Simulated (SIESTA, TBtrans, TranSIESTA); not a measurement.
# 7 atomic layers of InP(001), P-terminated, between Al(100) leads (partly relaxed at zero bias, lead layers held): electron transport, part 4 of 4

Aim: how much does the transmission of 7 atomic layers of InP(001), P-terminated, between Al(100) leads (partly relaxed at zero bias, lead layers held) hang on the level of theory, and what does each level cost? The current runs along the third cell vector; the first and last atoms are layers of the leads.

SIESTA 5.4.2, TranSIESTA 5.4.2 and TBtrans 5.4.2; PBE, numerical atomic orbitals (DZP), PseudoDojo norm-conserving files converted to PSML; periodic bulk run (the session's first sound run).

So far, transmission at the Fermi level: step 5 (T(E) at 0 V) 0.0948; step 7 (case periodic cell) 0.0971; step 9 (case basis SZP, periodic cell) 0.0886.

## 10. Self-consistent junction, 0 V, case functional LDA, periodic cell

This step: LDA, numerical atomic orbitals (DZP), PseudoDojo norm-conserving files converted to PSML; periodic run of the junction (SIESTA 5.4.2).

Changed here: functional LDA, periodic cell. The functional moves the levels of the channel against the Fermi level. The electrode was run again at this level first.

Input file DEV.fdf:

```
SystemLabel DEV
NumberOfAtoms 33
NumberOfSpecies 3
%block ChemicalSpeciesLabel
  1 13 Al
  2 15 P
  3 49 In
%endblock ChemicalSpeciesLabel
LatticeConstant 1.0 Ang
%block LatticeVectors
  4.040000 0.000000 0.000000
  0.000000 4.040000 0.000000
  0.000000 0.000000 35.953535
%endblock LatticeVectors
AtomicCoordinatesFormat Ang
%block AtomicCoordinatesAndAtomicSpecies
  0.000000 0.000000 1.010000 1
  2.020000 2.020000 1.010000 1
  2.020000 0.000000 3.030000 1
  0.000000 2.020000 3.030000 1
  0.000000 0.000000 5.050000 1
  2.020000 2.020000 5.050000 1
  2.020000 0.000000 7.070000 1
  0.000000 2.020000 7.070000 1
  0.000000 0.000000 9.009035 1
  2.020000 2.020000 9.064208 1
  2.020000 0.000000 10.877647 1
  0.000000 2.020000 10.968724 1
  0.000000 0.000000 12.439149 2
  2.020000 0.000000 13.982058 3
  2.020000 2.020000 15.434867 2
  0.000000 2.020000 16.967207 3
  0.000000 0.000000 18.499740 2
  2.020000 0.000000 19.953473 3
  2.020000 2.020000 21.500078 2
  2.020000 0.000000 23.061845 1
  0.000000 2.020000 22.969621 1
  0.000000 0.000000 24.882700 1
  2.020000 2.020000 24.945042 1
  2.020000 0.000000 26.907493 1
  0.000000 2.020000 26.913389 1
  0.000000 0.000000 28.883535 1
  2.020000 2.020000 28.883535 1
  2.020000 0.000000 30.903535 1
  0.000000 2.020000 30.903535 1
  0.000000 0.000000 32.923535 1
  2.020000 2.020000 32.923535 1
  2.020000 0.000000 34.943535 1
  0.000000 2.020000 34.943535 1
%endblock AtomicCoordinatesAndAtomicSpecies
XC.Functional LDA
XC.Authors PW92
PAO.BasisSize DZP
PAO.EnergyShift 0.01 Ry
PAO.SplitNorm 0.15
Mesh.Cutoff 250 Ry
ElectronicTemperature 300 K
Spin non-polarized
MaxSCFIterations 200
SCF.MustConverge true
SCF.DM.Tolerance 0.0001
SCF.H.Tolerance 0.001 eV
SCF.Mixer.Method Pulay
SCF.Mixer.Weight 0.05
SCF.Mixer.History 10
WriteMullikenPop 1
%block kgrid.MonkhorstPack
  6 0 0 0.0
  0 6 0 0.0
  0 0 2 0.0
%endblock kgrid.MonkhorstPack
%block TS.Elecs
  Left
  Right
%endblock TS.Elecs
%block TS.Elec.Left
  HS ELEC.TSHS
  DM-init bulk
  chemical-potential Left
  semi-inf-direction -A3
  electrode-position 1
  bulk true
  Eta 0.0001 eV
  Out-of-core true
  tbt.Out-of-core false
%endblock TS.Elec.Left
%block TS.Elec.Right
  HS ELEC.TSHS
  DM-init bulk
  chemical-potential Right
  semi-inf-direction +A3
  electrode-position end -1
  bulk true
  Eta 0.0001 eV
  Out-of-core true
  tbt.Out-of-core false
%endblock TS.Elec.Right
%block TS.ChemPots
  Left
  Right
%endblock TS.ChemPots
%block TS.ChemPot.Left
  mu V/2
  contour.eq
    begin
      C-Left
      T-Left
    end
%endblock TS.ChemPot.Left
%block TS.Contour.C-Left
  part circle
  from -40.0 eV + V/2 to -10 kT + V/2
  points 25
  method g-legendre
%endblock TS.Contour.C-Left
%block TS.Contour.T-Left
  part tail
  from prev to inf
  points 10
  method g-fermi
%endblock TS.Contour.T-Left
%block TS.ChemPot.Right
  mu -V/2
  contour.eq
    begin
      C-Right
      T-Right
    end
%endblock TS.ChemPot.Right
%block TS.Contour.C-Right
  part circle
  from -40.0 eV - V/2 to -10 kT - V/2
  points 25
  method g-legendre
%endblock TS.Contour.C-Right
%block TS.Contour.T-Right
  part tail
  from prev to inf
  points 10
  method g-fermi
%endblock TS.Contour.T-Right
TS.Elecs.Neglect.Principal true
TS.Contours.Eq.Pole 2.5 eV
%block TS.Contours.nEq
  neq
%endblock TS.Contours.nEq
%block TS.Contour.nEq.neq
  part line
  from -|V|/2 - 5 kT to |V|/2 + 5 kT
  delta 0.02 eV
  method mid-rule
%endblock TS.Contour.nEq.neq
Diag.ParallelOverK true
SaveElectrostaticPotential true
DM.UseSaveDM true
SolutionMethod diagon
TS.HS.Save true
```

The run is started by

```console
$ OMP_NUM_THREADS=1 mpirun -n 4 siesta DEV.fdf > lda.scf0.out
```

The log of the run:

```text
[...]
initatomlists: Number of atoms, orbitals, and projectors:     33   444   594
siesta: k-grid: Number of k-points = 46
Attempting to read DM from file... Failed...
InitMesh: MESH = 40 x 40 x 360 = 576000
[...]
iscf     Eharris(eV)        E_KS(eV)     FreeEng(eV)     dDmax    Ef(eV) dHmax(eV)
[...]
scf:   21    -7832.026433    -7832.026432    -7832.049133  0.000379 -4.482649  0.005566
   scf:   22    -7832.026431    -7832.026432    -7832.049135  0.000072 -4.482684  0.004751
   scf:   23    -7832.026424    -7832.026428    -7832.049140  0.000235 -4.482781  0.001529
   scf:   24    -7832.026427    -7832.026427    -7832.049140  0.000038 -4.482776  0.000645
[...]
SCF Convergence by DM+H criterion
max |DM_out - DM_in|         :     0.0000376093
max |H_out - H_in|      (eV) :     0.0006448555
SCF cycle converged after 24 iterations
siesta:         Total =   -7832.026427
siesta:         Fermi =      -4.482776
Job completed
```

The job ended after 3.3 min (4 MPI ranks of Arm Neoverse V1, shared host; peak memory 1.7 GiB).

Counted from each run's Fermi level, the end layer's on-site energies lie 0.029 eV from those of the bulk electrode, a small step on average. The largest force on an atom between the electrode layers is 0.61 eV/Å.

## 11. T(E) at 0 V, case functional LDA, periodic cell

This step: LDA, numerical atomic orbitals (DZP), PseudoDojo norm-conserving files converted to PSML; Hamiltonian of the periodic cell between leads' self-energies (TBtrans 5.4.2).

Input file TBT.fdf:

```
TS.Voltage 0 eV
TBT.HS DEV.TSHS
%block TBT.k
  12 0 0 0.0
  0 12 0 0.0
  0 0 1 0.0
%endblock TBT.k
%block TBT.Contour.line
  from -0.62 eV to 0.62 eV
  delta 0.04 eV
  method mid-rule
%endblock TBT.Contour.line
TBT.T.Bulk true
TBT.DOS.Gf true
TBT.T.Eig 0
TBT.Elecs.Eta 0.0001 eV
%include DEV.fdf
```

The run is started by

```console
$ OMP_NUM_THREADS=1 mpirun -n 4 tbtrans TBT.fdf > lda.tbt0.out
```

The log of the run:

```text
[set-up: chosen lines alone; mixer, timer, moment and ruler lines and repeats of a warning are left out throughout]
                           *  WELCOME TO TBtrans  *
reinit: Reading from file TBT.fdf
reinit: System Label: DEV
tbt: Number of transport k-points = 74
tbt: Electronic temperature (reference)             =  300.0000 K
tbt: No applied bias
tbt:           >> Electrodes <<
tbt: >> Left
tbt:   Chemical shift                               =    0.000000 eV
tbt:   Electronic temperature                       =  300.000000 K
[...]
tbt:   Electronic temperature                       =  300.000000 K
tbt:   Electrode self-energy imaginary Eta          =  0.1000E-03 eV
ts:              >> TBtrans contour <<
 Left principal cell is perfect!
 Right principal cell is perfect!
Region (17): [A]-device
  [ 9 -- 25 ]
  [ 1 -- 8 ]
  [ 9 -- 14 ]
  [ 26 -- 33 ]
  [ 19 -- 25 ]
Region (3): [TRI] device region
tbt: [memory] sum of electrode and sparse: 23.697 MB
tbt: Estimated file size of DEV.TBT.nc: 3.920 MB
[...]
Currents (ensure entire Fermi function window):
Left -> Right, V [V] / I [A]:  0.00000     V /  0.00000     A
Left -> Right, V [V] / P [W]:  0.00000     V /  0.00000     W
```

Wall time 85 s (4 MPI ranks); peak memory 0.28 GiB.

One spin. Transmission against energy, zero at the Fermi level:

energy (eV), transmission and a bar from the least value:
```
   -0.600      0.070 #
   -0.560      0.066 
   -0.480      0.073 #
   -0.440      0.065 
   -0.360      0.076 #
   -0.320      0.078 ##
   -0.240      0.097 ####
   -0.200      0.087 ###
   -0.160      0.091 ###
   -0.120      0.133 #########
   -0.080      0.130 ########
   -0.040      0.117 #######
    0.000      0.112 ######
    0.040      0.128 ########
    0.080      0.144 ##########
    0.160      0.188 ################
    0.200      0.156 ############
    0.240      0.180 ###############
    0.320      0.184 ###############
    0.360      0.211 ###################
    0.440      0.227 #####################
    0.480      0.282 ############################
    0.560      0.280 ############################
    0.600      0.296 ##############################
```

The conductance is 0.122 G0, 16 % over that of the case PBE, DZP. Per area that is a resistance of 0.0173 Ω µm².

## 12. The junction at zero bias

This step: PBE, numerical atomic orbitals (DZP), PseudoDojo norm-conserving files converted to PSML; periodic run of the junction (SIESTA 5.4.2).

 The transverse mesh named in this case acts in the transmission step alone.

Changes to DEV.fdf since step 10:

```diff
@@ -50,4 +50,4 @@
 %endblock AtomicCoordinatesAndAtomicSpecies
-XC.Functional LDA
-XC.Authors PW92
+XC.Functional GGA
+XC.Authors PBE
 PAO.BasisSize DZP
```

The run is started by

```console
$ OMP_NUM_THREADS=1 mpirun -n 4 siesta DEV.fdf > dense.scf0.out
```

The log of the run:

```text
[...]
initatomlists: Number of atoms, orbitals, and projectors:     33   444   594
siesta: k-grid: Number of k-points = 46
Attempting to read DM from file... Failed...
InitMesh: MESH = 40 x 40 x 360 = 576000
[...]
iscf     Eharris(eV)        E_KS(eV)     FreeEng(eV)     dDmax    Ef(eV) dHmax(eV)
[...]
scf:   21    -7812.986064    -7812.986058    -7813.006619  0.000283 -4.260328  0.004957
   scf:   22    -7812.986060    -7812.986059    -7813.006621  0.000076 -4.260344  0.004550
   scf:   23    -7812.986061    -7812.986060    -7813.006625  0.000195 -4.260366  0.002716
   scf:   24    -7812.986060    -7812.986060    -7813.006626  0.000075 -4.260342  0.000822
[...]
SCF Convergence by DM+H criterion
max |DM_out - DM_in|         :     0.0000749166
max |H_out - H_in|      (eV) :     0.0008218396
SCF cycle converged after 24 iterations
siesta:         Total =   -7812.986060
siesta:         Fermi =      -4.260342
Job completed
```

Elapsed: 3.4 min, on 4 MPI ranks; peak memory 1.7 GiB.

Counted from each run's Fermi level, the end layer's on-site energies lie 0.027 eV from those of the bulk electrode, a small step on average. The largest force on an atom between the electrode layers is 0.59 eV/Å.

## 13. T(E) at 0 V (run 2)

This step: PBE, numerical atomic orbitals (DZP), PseudoDojo norm-conserving files converted to PSML; Hamiltonian of the periodic cell between leads' self-energies (TBtrans 5.4.2).

Changes to TBT.fdf since step 11:

```diff
@@ -3,4 +3,4 @@
 %block TBT.k
-  12 0 0 0.0
-  0 12 0 0.0
+  24 0 0 0.0
+  0 24 0 0.0
   0 0 1 0.0
```

The run is started by

```console
$ OMP_NUM_THREADS=1 mpirun -n 4 tbtrans TBT.fdf > dense.tbt0.out
```

The log of the run:

```text
[set-up: chosen lines alone; mixer, timer, moment and ruler lines and repeats of a warning are left out throughout]
                           *  WELCOME TO TBtrans  *
reinit: Reading from file TBT.fdf
reinit: System Label: DEV
tbt: Number of transport k-points = 290
tbt: Electronic temperature (reference)             =  300.0000 K
tbt: No applied bias
tbt:           >> Electrodes <<
tbt: >> Left
tbt:   Chemical shift                               =    0.000000 eV
tbt:   Electronic temperature                       =  300.000000 K
[...]
tbt:   Electronic temperature                       =  300.000000 K
tbt:   Electrode self-energy imaginary Eta          =  0.1000E-03 eV
ts:              >> TBtrans contour <<
 Left principal cell is perfect!
 Right principal cell is perfect!
Region (17): [A]-device
  [ 9 -- 25 ]
  [ 1 -- 8 ]
  [ 9 -- 14 ]
  [ 26 -- 33 ]
  [ 18 -- 25 ]
Region (3): [TRI] device region
tbt: [memory] sum of electrode and sparse: 23.772 MB
tbt: Estimated file size of DEV.TBT.nc: 15.344 MB
[...]
Currents (ensure entire Fermi function window):
Left -> Right, V [V] / I [A]:  0.00000     V /  0.00000     A
Left -> Right, V [V] / P [W]:  0.00000     V /  0.00000     W
```

Wall time 5.4 min (4 MPI ranks); peak memory 0.32 GiB.

One spin. Transmission against energy, zero at the Fermi level:

energy (eV), transmission and a bar from the least value:
```
   -0.600      0.056 #
   -0.560      0.051 
   -0.480      0.055 #
   -0.440      0.056 #
   -0.360      0.060 #
   -0.320      0.077 ####
   -0.240      0.070 ###
   -0.200      0.078 ####
   -0.160      0.085 #####
   -0.080      0.096 ######
   -0.040      0.102 #######
    0.000      0.102 #######
    0.040      0.105 ########
    0.080      0.114 #########
    0.160      0.133 ############
    0.200      0.142 #############
    0.240      0.160 ###############
    0.320      0.164 ################
    0.360      0.197 #####################
    0.440      0.225 #########################
    0.480      0.236 ##########################
    0.560      0.252 ############################
    0.600      0.263 ##############################
```

The conductance is 0.103 G0, 1.3 % under that of the case PBE, DZP. Per area that is a resistance of 0.0204 Ω µm².

## 14. Levels compared

This step: transmission of one junction over levels of basis, functional and code, with cost (SIESTA post-processed).

The levels are set side by side. They share one geometry, unless a row names other leads, so they differ by the settings that each row names.

Times from shared hosts. Ladder, by row:

| level | program | T at E_F, sum over listed spins | conductance (G0) | r.m.s. of T(E) from the first row | core-minutes, all zero-bias steps |
| --- | --- | --- | --- | --- | --- |
| PBE, DZP | TBtrans | 0.09478 | 0.1046 | 0 | 42.16 |
| periodic cell | TBtrans | 0.09713 | 0.1025 | 0.007718 | 20.26 |
| basis SZP, periodic cell | TBtrans | 0.08858 | 0.09618 | 0.01809 | 10.33 |
| functional LDA, periodic cell | TBtrans | 0.1122 | 0.1218 | 0.02484 | 20.34 |
| periodic cell, transverse k mesh 24×24 | TBtrans | 0.1019 | 0.1033 | 0.009195 | 36.44 |

1e-10 stands for smaller values and for energies where a level's lead has no channel. Table of transmission by energy, zero at the Fermi level:

| energy (eV) | PBE, DZP | periodic cell | basis SZP, periodic cell | functional LDA, periodic cell | periodic cell, transverse k mesh … |
| --- | --- | --- | --- | --- | --- |
| -0.600 | 0.0606 | 0.0659 | 0.0518 | 0.0705 | 0.0560 |
| -0.520 | 0.0512 | 0.0500 | 0.0436 | 0.0601 | 0.0601 |
| -0.480 | 0.0525 | 0.0555 | 0.0449 | 0.0729 | 0.0555 |
| -0.440 | 0.0693 | 0.0586 | 0.0543 | 0.0648 | 0.0557 |
| -0.360 | 0.0583 | 0.0572 | 0.0463 | 0.0764 | 0.0598 |
| -0.280 | 0.0748 | 0.0709 | 0.0624 | 0.0871 | 0.0673 |
| -0.240 | 0.0835 | 0.0860 | 0.0684 | 0.0968 | 0.0703 |
| -0.200 | 0.0804 | 0.0752 | 0.0722 | 0.0869 | 0.0776 |
| -0.120 | 0.0856 | 0.0948 | 0.0706 | 0.133 | 0.0868 |
| -0.080 | 0.115 | 0.105 | 0.106 | 0.130 | 0.0962 |
| -0.040 | 0.112 | 0.100 | 0.102 | 0.117 | 0.102 |
| 0.000 | 0.0948 | 0.0971 | 0.0886 | 0.112 | 0.102 |
| 0.040 | 0.103 | 0.105 | 0.0939 | 0.128 | 0.105 |
| 0.120 | 0.119 | 0.121 | 0.104 | 0.153 | 0.117 |
| 0.200 | 0.149 | 0.140 | 0.140 | 0.156 | 0.142 |
| 0.240 | 0.142 | 0.142 | 0.135 | 0.180 | 0.160 |
| 0.280 | 0.156 | 0.152 | 0.138 | 0.161 | 0.156 |
| 0.360 | 0.176 | 0.180 | 0.147 | 0.211 | 0.197 |
| 0.440 | 0.218 | 0.216 | 0.198 | 0.227 | 0.225 |
| 0.480 | 0.235 | 0.225 | 0.203 | 0.282 | 0.236 |
| 0.520 | 0.244 | 0.232 | 0.206 | 0.264 | 0.248 |
| 0.600 | 0.262 | 0.261 | 0.224 | 0.296 | 0.263 |

## 15. Summary of results

| Property | Result |
| --- | --- |
| conductance, PBE, DZP | 0.105 G₀ |
| conductance, periodic cell | 0.102 G₀ |
| conductance, basis SZP, periodic cell | 0.0962 G₀ |
| conductance, functional LDA, periodic cell | 0.122 G₀ |
| conductance, periodic cell, transverse k mesh 24×24 | 0.103 G₀ |

**Reading.** The conductance is 0.105 G0 by PBE, DZP and spans 0.0962 (basis SZP, periodic cell) to 0.122 G0 (functional LDA, periodic cell) over the 5 levels of the ladder counted here; side tests aren't counted. So the choice matters moderately. In the case PBE, DZP the junction passes 3.2 % of what the lead's channels allow. Among rungs that give a conductance the cost spans 10 to 42 core-minutes on shared hosts, where costs within about 30 % count as alike and the number of cycles enters too; among the ladder's rungs the cheapest within 10 % of the conductance by PBE, DZP is basis SZP, periodic cell, a match at the Fermi level that need not hold over the whole curve. The relaxation did not reach its force limit, so the geometry of all these runs is only partly relaxed. In the case basis SZP, periodic cell T(E) doesn't run one way near the Fermi level; it lies from 0.089 to 0.12 within 0.08 eV. T(E) is not on one transverse mesh throughout (12×12 and 24×24), so differences between cases hold the meshes' errors too. TranSIESTA warns that the electrodes have fewer than the 20 k-points along the current that it recommends. The first level has open boundaries; rungs on a periodic cell are best compared with each other, since against an open run the change of boundary enters too. The barrier is strained to the lead's lattice, with one termination and registry; semilocal functionals give it too small a gap. Of the session's 17 records, 4 are not shown: repeated electrode runs and relaxations, cycles of the same form as earlier ones, some side tests of settings, or summaries that rest on unsound runs.

[Logs are printed without paths, hosts, clocks, repeated set-up lines and the standing remarks that a program may print on its own settings, such as how far it seeks lower states.]

[Hosts, paths, dates, database ids (printed as entryN), source tags and the programs' standing remarks are cut or masked in the printed files.]

[The hand estimate by Mott's formula is printed only where it lies within 25 % of the full integral.]
